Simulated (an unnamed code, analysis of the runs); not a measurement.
# linear Hf chain: one bond drawn out, part 2 of 3

Wanted: the passage from contact to tunnelling in a linear Hf chain.

unnamed code; DFT PBE, plane waves, PAW; relaxation of a chain's period (the session's first sound run).

So far, conductance of the junction (G₀): step 4 (the open system, stretch of the bond -0.2 Å) 4.10; step 5 (stretch of the bond 0.3 Å) 3.87.

### 7. Transmission between the leads, stretch of the bond 0.7 Å

This step: DFT PBE, plane waves, PAW; transmission of a junction in a chain (unnamed code).

The bond is now opened by 0.7 Å, the other bonds kept.

The cell differs from the one that the last finished run ended in (c 31.503 → 31.903 Å).

File input.yaml:

```yaml
crystal:
  lattice:
    - [7.5, 0.0, 0.0]
    - [0.0, 7.5, 0.0]
    - [0.0, 0.0, 31.9029102285]
  atoms:
    - { symbol: Hf, position: [0.5, 0.5, 0.0], spin: 0.17 }
    - { symbol: Hf, position: [0.5, 0.5, 0.081504869], spin: 0.17 }
    - { symbol: Hf, position: [0.5, 0.5, 0.163009738], spin: 0.17 }
    - { symbol: Hf, position: [0.5, 0.5, 0.244514607], spin: 0.17 }
    - { symbol: Hf, position: [0.5, 0.5, 0.326019476], spin: 0.17 }
    - { symbol: Hf, position: [0.5, 0.5, 0.407524345], spin: 0.17 }
    - { symbol: Hf, position: [0.5, 0.5, 0.510970786], spin: 0.17 }
    - { symbol: Hf, position: [0.5, 0.5, 0.592475655], spin: 0.17 }
    - { symbol: Hf, position: [0.5, 0.5, 0.673980524], spin: 0.17 }
    - { symbol: Hf, position: [0.5, 0.5, 0.755485393], spin: 0.17 }
    - { symbol: Hf, position: [0.5, 0.5, 0.836990262], spin: 0.17 }
    - { symbol: Hf, position: [0.5, 0.5, 0.918495131], spin: 0.17 }
magnetization:
  spin_polarized: true
kpoints:
  mp_grid: { grid: [1, 1, 4] }
scf:
  occupations: { method: fermi_dirac, width: 0.05 }
hamiltonian:
  xc: pbe
output:
  transmission:
    e_range: [-2, 2]
    de: 0.035
    kmesh: [1, 1]
    reduced_basis: true
    leads: [[11, 0]]
  dos: { projected: true, e_range: [-4, 3] }
  write_potential: true
  write_density: true
  volumetric_format: npy
```

The run is started by

```bash
$ dft run input.yaml --threads 4 --pin off --max-ram 8192MiB --backend cpu --events-out ev --progress --plain --runs-dir out
```

Elapsed: 4.2 min, on 4 threads of Arm Neoverse V2, shared host; peak memory 5.8 GiB.

The conductance is 2.02 G₀, with 4 spin-up and 4 spin-down channels open in the lead. The conductance is 0.52 times that of the last run that gave one. The lead's Hamiltonian steps by 128.4 meV, which the program calls too much for a lead. The largest term of the program's error estimate is 61 %.

### 8. Transmission, stretch of the bond 1.2 Å

The bond is now opened by 1.2 Å, the other bonds kept.

The cell differs from the one that the last finished run ended in (c 31.903 → 32.403 Å).

input.yaml, the sections that differ from step 7:

```yaml
crystal:
  lattice:
    - [7.5, 0.0, 0.0]
    - [0.0, 7.5, 0.0]
    - [0.0, 0.0, 32.4029102285]
  atoms:
    - { symbol: Hf, position: [0.5, 0.5, 0.0], spin: 0.17 }
    - { symbol: Hf, position: [0.5, 0.5, 0.080247191], spin: 0.17 }
    - { symbol: Hf, position: [0.5, 0.5, 0.160494382], spin: 0.17 }
    - { symbol: Hf, position: [0.5, 0.5, 0.240741572], spin: 0.17 }
    - { symbol: Hf, position: [0.5, 0.5, 0.320988763], spin: 0.17 }
    - { symbol: Hf, position: [0.5, 0.5, 0.401235954], spin: 0.17 }
    - { symbol: Hf, position: [0.5, 0.5, 0.518516855], spin: 0.17 }
    - { symbol: Hf, position: [0.5, 0.5, 0.598764046], spin: 0.17 }
    - { symbol: Hf, position: [0.5, 0.5, 0.679011237], spin: 0.17 }
    - { symbol: Hf, position: [0.5, 0.5, 0.759258428], spin: 0.17 }
    - { symbol: Hf, position: [0.5, 0.5, 0.839505618], spin: 0.17 }
    - { symbol: Hf, position: [0.5, 0.5, 0.919752809], spin: 0.17 }
# magnetization, kpoints, scf, hamiltonian, output: as in step 7
```

Run time: 4.4 min. Hardware: 4 threads; peak memory 5.9 GiB.

Table of transmission by energy, zero at the Fermi level:

```
energy (eV)  spin up  spin down
      -2.00    0.639      0.684
      -1.90    0.506      0.802
      -1.79    0.419      0.936
      -1.69    0.378      0.999
      -1.58    0.377      0.971
      -1.48    0.415      0.925
      -1.37    0.494      0.922
      -1.23    0.666      0.984
      -1.12     1.09       1.01
      -1.02     1.38      0.929
      -0.92     1.22      0.788
      -0.81     1.24      0.686
      -0.70     1.42      0.688
      -0.60     1.73      0.760
      -0.49     2.03      0.807
      -0.46     2.05      0.812
      -0.39     1.89      0.825
      -0.28     1.46      0.884
      -0.18     1.21      0.974
      -0.07     1.12       1.07
      -0.01     1.11       1.13
       0.07     1.11       1.19
       0.10     2.06       1.23
       0.17     1.37       1.33
       0.28     2.30       1.76
       0.38     1.65       2.62
       0.48     1.57       2.94
       0.59     1.78       2.69
       0.66     1.89       2.30
       0.69     1.88       2.09
       0.80     1.56       1.75
       0.91     1.31       1.81
       1.01     1.34       2.19
       1.08     1.70       3.38
       1.11     1.18       1.60
       1.22     1.06       1.33
       1.36     1.01       1.20
       1.47    0.949       1.17
       1.57    0.893       1.20
       1.68    0.855      0.959
       1.78    0.922       1.03
       1.89    0.987       1.09
       1.99     1.02       1.12
```

The conductance is 1.15 G₀, with 4 spin-up and 4 spin-down channels open in the lead. The conductance is 0.57 times that of the last run that gave one. The lead's Hamiltonian steps by 163.2 meV, which the program calls too much for a lead. The largest term of the program's error estimate is 37 %.

### 9. Transmission, stretch of the bond 1.8 Å

The bond is now opened by 1.8 Å, the other bonds kept.

The cell differs from the one that the last finished run ended in (c 32.403 → 33.003 Å).

File input.yaml:

```yaml
crystal:
  lattice:
    - [7.5, 0.0, 0.0]
    - [0.0, 7.5, 0.0]
    - [0.0, 0.0, 33.0029102285]
  atoms:
    - { symbol: Hf, position: [0.5, 0.5, 0.0], spin: 0.17 }
    - { symbol: Hf, position: [0.5, 0.5, 0.07878828], spin: 0.17 }
    - { symbol: Hf, position: [0.5, 0.5, 0.157576559], spin: 0.17 }
    - { symbol: Hf, position: [0.5, 0.5, 0.236364839], spin: 0.17 }
    - { symbol: Hf, position: [0.5, 0.5, 0.315153118], spin: 0.17 }
    - { symbol: Hf, position: [0.5, 0.5, 0.393941398], spin: 0.17 }
    - { symbol: Hf, position: [0.5, 0.5, 0.527270322], spin: 0.17 }
    - { symbol: Hf, position: [0.5, 0.5, 0.606058602], spin: 0.17 }
    - { symbol: Hf, position: [0.5, 0.5, 0.684846882], spin: 0.17 }
    - { symbol: Hf, position: [0.5, 0.5, 0.763635161], spin: 0.17 }
    - { symbol: Hf, position: [0.5, 0.5, 0.842423441], spin: 0.17 }
    - { symbol: Hf, position: [0.5, 0.5, 0.92121172], spin: 0.17 }
magnetization:
  spin_polarized: true
kpoints:
  mp_grid: { grid: [1, 1, 4] }
scf:
  occupations: { method: fermi_dirac, width: 0.05 }
hamiltonian:
  xc: pbe
output:
  transmission:
    e_range: [-2, 2]
    de: 0.035
    kmesh: [1, 1]
    reduced_basis: true
    leads: [[11, 0]]
  dos: { projected: true, e_range: [-4, 3] }
  write_potential: true
  write_density: true
  volumetric_format: npy
  elf: true
```

Wall time 4.1 min (4 threads); peak memory 6 GiB.

The transmission by energy, zero at the Fermi level:

| energy (eV) | spin up | spin down |
| --- | --- | --- |
| -2.00 | 0.272 | 0.269 |
| -1.90 | 0.204 | 0.336 |
| -1.79 | 0.166 | 0.470 |
| -1.69 | 0.151 | 0.679 |
| -1.58 | 0.154 | 0.887 |
| -1.48 | 0.176 | 0.982 |
| -1.37 | 0.222 | 0.996 |
| -1.23 | 0.336 | 0.961 |
| -1.12 | 0.521 | 0.836 |
| -1.02 | 0.721 | 0.642 |
| -0.98 | 0.731 | 0.580 |
| -0.92 | 0.758 | 0.477 |
| -0.81 | 0.798 | 0.375 |
| -0.70 | 0.861 | 0.330 |
| -0.60 | 0.981 | 0.329 |
| -0.49 | 1.05 | 0.354 |
| -0.39 | 0.938 | 0.391 |
| -0.28 | 0.796 | 0.454 |
| -0.18 | 0.735 | 0.543 |
| -0.07 | 0.730 | 0.646 |
| -0.01 | 0.745 | 0.715 |
| 0.07 | 0.769 | 0.781 |
| 0.10 | 0.998 | 0.812 |
| 0.17 | 0.842 | 0.871 |
| 0.28 | 1.35 | 0.972 |
| 0.38 | 0.970 | 1.20 |
| 0.48 | 0.975 | 1.65 |
| 0.59 | 1.02 | 1.50 |
| 0.69 | 1.08 | 1.28 |
| 0.80 | 1.02 | 1.17 |
| 0.91 | 0.944 | 1.18 |
| 1.01 | 0.920 | 1.30 |
| 1.11 | 0.915 | 1.18 |
| 1.22 | 0.848 | 1.07 |
| 1.36 | 0.807 | 1.02 |
| 1.47 | 0.775 | 1.01 |
| 1.57 | 0.750 | 0.991 |
| 1.68 | 0.743 | 0.578 |
| 1.78 | 0.888 | 0.728 |
| 1.89 | 0.989 | 0.832 |
| 1.99 | 0.994 | 0.911 |

The conductance is 0.741 G₀, with 4 spin-up and 4 spin-down channels open in the lead. The conductance is 0.64 times that of the last run that gave one. The lead's Hamiltonian steps by 177.9 meV, which the program calls too much for a lead. The largest term of the program's error estimate is 38 %.

### 10. Landauer integrals

This step: Landauer integrals over the computed T(E), interpolated linearly between its energies (analysis of the runs above).

Numbers from this step:

- conductance at 300 K, interpolated from T(E): 0.7371 G₀
- thermopower at 300 K: -7.700 μV/K
- Lorenz number over L0: 1.017
- spin polarisation of the transmission: 1.814 %

T(E) held rigid; rough near sharp steps of T(E). Table of conductance at 300 K by shift of the leads' level:

shift of the leads' level (eV), conductance at 300 K (G₀) and a bar from the least value:
```
    -1.65       0.45 
    -1.55       0.54 ###
    -1.40       0.60 #####
    -1.30       0.63 ######
    -1.20       0.66 #######
    -1.10       0.68 ########
    -0.95       0.59 #####
    -0.85       0.59 #####
    -0.75       0.59 #####
    -0.65       0.63 ######
    -0.50       0.69 #########
    -0.40       0.67 ########
    -0.30       0.63 ######
    -0.15       0.65 #######
    -0.05       0.70 #########
     0.05       0.78 ############
     0.15       0.86 ###############
     0.30       1.08 ######################
     0.40       1.14 #########################
     0.50       1.29 ##############################
     0.65       1.21 ###########################
     0.75       1.14 ########################
     0.85       1.08 ######################
     0.95       1.08 ######################
     1.10       1.15 #########################
     1.20       0.98 ###################
     1.30       0.93 #################
     1.40       0.91 ################
     1.55       0.82 #############
     1.65       0.66 #######
```

T(E) held rigid; rough near sharp steps of T(E). Thermopower at 300 K against shift of the leads' level:

```csv
shift of the leads' level (eV),thermopower at 300 K (μV/K)
-1.65,-15.8
-1.55,-9.10
-1.40,-3.68
-1.30,-3.28
-1.20,-2.91
-1.10,-1.03
-0.95,6.10
-0.85,0.560
-0.75,-1.73
-0.65,-5.91
-0.50,-0.951
-0.40,4.25
-0.30,2.05
-0.15,-4.38
-0.05,-6.35
0.05,-9.82
0.15,-4.73
0.30,-6.17
0.40,-8.79
0.50,-3.66
0.65,4.78
0.75,4.59
0.85,2.14
0.95,-3.20
1.10,10.2
1.20,6.29
1.30,2.62
1.40,1.87
1.55,15.6
1.65,-1.34
```

The two levels move by half the bias each and T(E) is held rigid. The current from the zero-bias T(E) by bias:

```
bias (V)  current from the zero-bias T(E) (μA)
   0.000                                     0
   0.100                                  5.73
   0.200                                  11.5
   0.300                                  17.4
   0.400                                  23.3
   0.500                                  29.4
   0.600                                  35.9
   0.700                                  42.6
   0.800                                  49.5
   0.900                                  56.7
   1.000                                  64.3
   1.100                                  72.0
   1.200                                  79.5
   1.300                                  86.7
   1.400                                  93.7
   1.500                                   100
   1.600                                   107
   1.700                                   114
   1.800                                   120
   1.900                                   126
   2.000                                   133
```

The thermopower is -7.70 μV/K. The Lorenz ratio is 1.02, where the Wiedemann-Franz law gives 1. Moving the level by up to 0.1 eV either way gives -9.8 to -5.5 μV/K.

### 11. Transmission, stretch of the bond 2.5 Å

This step: DFT PBE, plane waves, PAW; transmission of a junction in a chain (unnamed code).

The bond is now opened by 2.5 Å, the other bonds kept.

The cell differs from the one that the last finished run ended in (c 33.003 → 33.703 Å).

File input.yaml:

```yaml
crystal:
  lattice:
    - [7.5, 0.0, 0.0]
    - [0.0, 7.5, 0.0]
    - [0.0, 0.0, 33.7029102285]
  atoms:
    - { symbol: Hf, position: [0.5, 0.5, 0.0], spin: 0.17 }
    - { symbol: Hf, position: [0.5, 0.5, 0.077151869], spin: 0.17 }
    - { symbol: Hf, position: [0.5, 0.5, 0.154303738], spin: 0.17 }
    - { symbol: Hf, position: [0.5, 0.5, 0.231455607], spin: 0.17 }
    - { symbol: Hf, position: [0.5, 0.5, 0.308607476], spin: 0.17 }
    - { symbol: Hf, position: [0.5, 0.5, 0.385759346], spin: 0.17 }
    - { symbol: Hf, position: [0.5, 0.5, 0.537088785], spin: 0.17 }
    - { symbol: Hf, position: [0.5, 0.5, 0.614240654], spin: 0.17 }
    - { symbol: Hf, position: [0.5, 0.5, 0.691392524], spin: 0.17 }
    - { symbol: Hf, position: [0.5, 0.5, 0.768544393], spin: 0.17 }
    - { symbol: Hf, position: [0.5, 0.5, 0.845696262], spin: 0.17 }
    - { symbol: Hf, position: [0.5, 0.5, 0.922848131], spin: 0.17 }
magnetization:
  spin_polarized: true
kpoints:
  mp_grid: { grid: [1, 1, 4] }
scf:
  occupations: { method: fermi_dirac, width: 0.05 }
hamiltonian:
  xc: pbe
output:
  transmission:
    e_range: [-2, 2]
    de: 0.035
    kmesh: [1, 1]
    reduced_basis: true
    leads: [[11, 0]]
  dos: { projected: true, e_range: [-4, 3] }
  write_potential: true
  write_density: true
  volumetric_format: npy
```

Elapsed: 4.3 min, on 4 threads; peak memory 6.1 GiB; 16 min of CPU time.

The conductance is 0.347 G₀, with 4 spin-up and 4 spin-down channels open in the lead. The conductance is 0.47 times that of the last run that gave one. The lead's Hamiltonian steps by 182.1 meV, which the program calls too much for a lead. The largest term of the program's error estimate is 52 %.

### 12. The open system, stretch of the bond 3.3 Å

The bond is now opened by 3.3 Å, the other bonds kept.

The cell differs from the one that the last finished run ended in (c 33.703 → 34.503 Å).

input.yaml, the sections that differ from step 11:

```yaml
crystal:
  lattice:
    - [7.5, 0.0, 0.0]
    - [0.0, 7.5, 0.0]
    - [0.0, 0.0, 34.5029102285]
  atoms:
    - { symbol: Hf, position: [0.5, 0.5, 0.0], spin: 0.17 }
    - { symbol: Hf, position: [0.5, 0.5, 0.075362991], spin: 0.17 }
    - { symbol: Hf, position: [0.5, 0.5, 0.150725982], spin: 0.17 }
    - { symbol: Hf, position: [0.5, 0.5, 0.226088974], spin: 0.17 }
    - { symbol: Hf, position: [0.5, 0.5, 0.301451965], spin: 0.17 }
    - { symbol: Hf, position: [0.5, 0.5, 0.376814956], spin: 0.17 }
    - { symbol: Hf, position: [0.5, 0.5, 0.547822053], spin: 0.17 }
    - { symbol: Hf, position: [0.5, 0.5, 0.623185044], spin: 0.17 }
    - { symbol: Hf, position: [0.5, 0.5, 0.698548035], spin: 0.17 }
    - { symbol: Hf, position: [0.5, 0.5, 0.773911026], spin: 0.17 }
    - { symbol: Hf, position: [0.5, 0.5, 0.849274018], spin: 0.17 }
    - { symbol: Hf, position: [0.5, 0.5, 0.924637009], spin: 0.17 }
# magnetization, kpoints, scf, hamiltonian, output: as in step 11
```

The job ended after 5.5 min (4 threads; peak memory 6.2 GiB; 21 min of CPU time).

The transmission by energy, zero at the Fermi level:

| energy (eV) | spin up | spin down |
| --- | --- | --- |
| -2.000 | 0.0148 | 0.0110 |
| -1.790 | 0.00969 | 0.0207 |
| -1.615 | 0.00961 | 0.0548 |
| -1.405 | 0.0146 | 0.177 |
| -1.195 | 0.0332 | 0.143 |
| -0.985 | 0.0791 | 0.0544 |
| -0.810 | 0.125 | 0.0323 |
| -0.600 | 0.142 | 0.0262 |
| -0.390 | 0.120 | 0.0326 |
| -0.215 | 0.107 | 0.0487 |
| -0.005 | 0.121 | 0.0876 |
| 0.205 | 0.162 | 0.152 |
| 0.415 | 0.219 | 0.238 |
| 0.590 | 0.261 | 0.311 |
| 0.800 | 0.297 | 0.363 |
| 1.010 | 0.318 | 0.422 |
| 1.185 | 0.326 | 0.443 |
| 1.395 | 0.335 | 0.449 |
| 1.605 | 0.377 | 0.0214 |
| 1.815 | 0.820 | 0.192 |

The conductance is 0.106 G₀, with 4 spin-up and 4 spin-down channels open in the lead. The conductance is 0.31 times that of the last run that gave one. The lead's Hamiltonian steps by 184.7 meV, which the program calls too much for a lead. The largest term of the program's error estimate is 67 %.

### 13. The open system, stretch of the bond 4.2 Å

The bond is now opened by 4.2 Å, the other bonds kept.

The cell differs from the one that the last finished run ended in (c 34.503 → 35.403 Å).

input.yaml, the sections that differ from step 12:

```yaml
crystal:
  lattice:
    - [7.5, 0.0, 0.0]
    - [0.0, 7.5, 0.0]
    - [0.0, 0.0, 35.4029102285]
  atoms:
    - { symbol: Hf, position: [0.5, 0.5, 0.0], spin: 0.17 }
    - { symbol: Hf, position: [0.5, 0.5, 0.07344714], spin: 0.17 }
    - { symbol: Hf, position: [0.5, 0.5, 0.146894281], spin: 0.17 }
    - { symbol: Hf, position: [0.5, 0.5, 0.220341421], spin: 0.17 }
    - { symbol: Hf, position: [0.5, 0.5, 0.293788562], spin: 0.17 }
    - { symbol: Hf, position: [0.5, 0.5, 0.367235702], spin: 0.17 }
    - { symbol: Hf, position: [0.5, 0.5, 0.559317157], spin: 0.17 }
    - { symbol: Hf, position: [0.5, 0.5, 0.632764298], spin: 0.17 }
    - { symbol: Hf, position: [0.5, 0.5, 0.706211438], spin: 0.17 }
    - { symbol: Hf, position: [0.5, 0.5, 0.779658579], spin: 0.17 }
    - { symbol: Hf, position: [0.5, 0.5, 0.853105719], spin: 0.17 }
    - { symbol: Hf, position: [0.5, 0.5, 0.92655286], spin: 0.17 }
# magnetization, kpoints, scf, hamiltonian, output: as in step 12
```

Run time: 5.7 min. Hardware: 4 threads; peak memory 6.3 GiB; 22 min of CPU time.

The conductance is 0.0240 G₀, with 4 spin-up and 4 spin-down channels open in the lead. The conductance is 0.23 times that of the last run that gave one. The lead's Hamiltonian steps by 186.0 meV, which the program calls too much for a lead. The largest term of the program's error estimate is 78 %.

### 14. The series together

Times are for 4 threads of Arm Neoverse V2, shared host. Results by setting:

```
no.  stretch of the bond (Å)  conductance at 300 K (G₀)     time  memory (GiB)
  1                     -0.2                      4.105    4 min           5.6
  2                      0.3                      3.869  4.2 min           5.7
  3                      0.7                      2.022  4.2 min           5.8
  4                      1.2                      1.151  4.4 min           5.9
  5                      1.8                     0.7411  4.1 min           6.0
  6                      2.5                     0.3467  4.3 min           6.1
  7                      3.3                     0.1059  5.5 min           6.2
  8                      4.2                    0.02405  5.7 min           6.3
```

The runs together, line spin up. Table of transmission, spin up by energy, zero at the Fermi level:

| energy (eV) | -0.2 | 0.3 | 1.2 | 1.8 | 3.3 | 4.2 |
| --- | --- | --- | --- | --- | --- | --- |
| -2.0000 | 0.998 | 1.000 | 0.639 | 0.272 | 0.0148 | 0.00205 |
| -1.7550 | 1.000 | 0.996 | 0.400 | 0.159 | 0.00942 | 0.00141 |
| -1.5100 | 0.993 | 0.987 | 0.398 | 0.166 | 0.0112 | 0.00180 |
| -1.2650 | 2.39 | 1.79 | 0.611 | 0.301 | 0.0244 | 0.00425 |
| -0.9850 | 3.30 | 2.90 | 1.34 | 0.731 | 0.0791 | 0.0152 |
| -0.7400 | 3.69 | 3.26 | 1.34 | 0.832 | 0.130 | 0.0270 |
| -0.4950 | 3.82 | 3.59 | 2.03 | 1.05 | 0.136 | 0.0273 |
| -0.2500 | 3.83 | 3.64 | 1.35 | 0.767 | 0.107 | 0.0229 |
| -0.0050 | 4.41 | 4.11 | 1.11 | 0.745 | 0.121 | 0.0278 |
| 0.1000 | 4.65 | 4.34 | 2.06 | 0.998 | 0.141 | 0.0332 |
| 0.2400 | 5.61 | 5.24 | 1.29 | 0.864 | 0.171 | 0.0430 |
| 0.4850 | 5.73 | 5.44 | 1.57 | 0.975 | 0.237 | 0.0665 |
| 0.5900 | 5.77 | 5.51 | 1.78 | 1.02 | 0.261 | 0.0772 |
| 0.6250 | 5.78 | 5.51 | 1.86 | 1.04 | 0.269 | 0.0807 |
| 0.7650 | 5.73 | 5.34 | 1.69 | 1.05 | 0.293 | 0.0943 |
| 1.0100 | 5.55 | 4.96 | 1.34 | 0.920 | 0.318 | 0.115 |
| 1.2550 | 3.52 | 2.99 | 1.05 | 0.839 | 0.327 | 0.131 |
| 1.5000 | 3.06 | 2.50 | 0.930 | 0.766 | 0.352 | 0.158 |
| 1.6050 | 2.59 | 2.17 | 0.871 | 0.739 | 0.377 | 0.180 |
| 1.7450 | 2.54 | 2.07 | 0.899 | 0.842 | 0.622 | 0.367 |

### 15. Fit

This step: exponential fit of the tunnelling conductance (analysis of the runs above).

A straight line through the logarithm tests for exponential decay.

Conductance of the junction against stretch of one bond:

| stretch of one bond (Å) | conductance of the junction (G₀) |
| --- | --- |
| 1.800 | 0.741 |
| 2.500 | 0.347 |
| 3.300 | 0.106 |
| 4.200 | 0.0240 |

Least-squares line through the logarithm of the conductance of the junction (ln values against stretch of one bond). The fit:

```csv
slope,intercept,r.m.s. residual,points
-1.441,2.417,0.1097,4
```

By hand, from the two widest gaps: β = ln(0.106 / 0.0240) / 0.9 Å = 1.65 per Å. With G ∝ exp(−2κd), κ = 0.823 Å⁻¹, and a flat barrier of ħ²κ²/2m = 3.81 eV·Å² × κ² = 2.58 eV would give it.

(Continued in part 3 of 3.)

[Logs are printed without paths, hosts, clocks, repeated set-up lines and the standing remarks that a program may print on its own settings, such as how far it seeks lower states.]

[Hosts, paths, dates, database ids (printed as entryN), source tags and the programs' standing remarks are cut or masked in the printed files.]
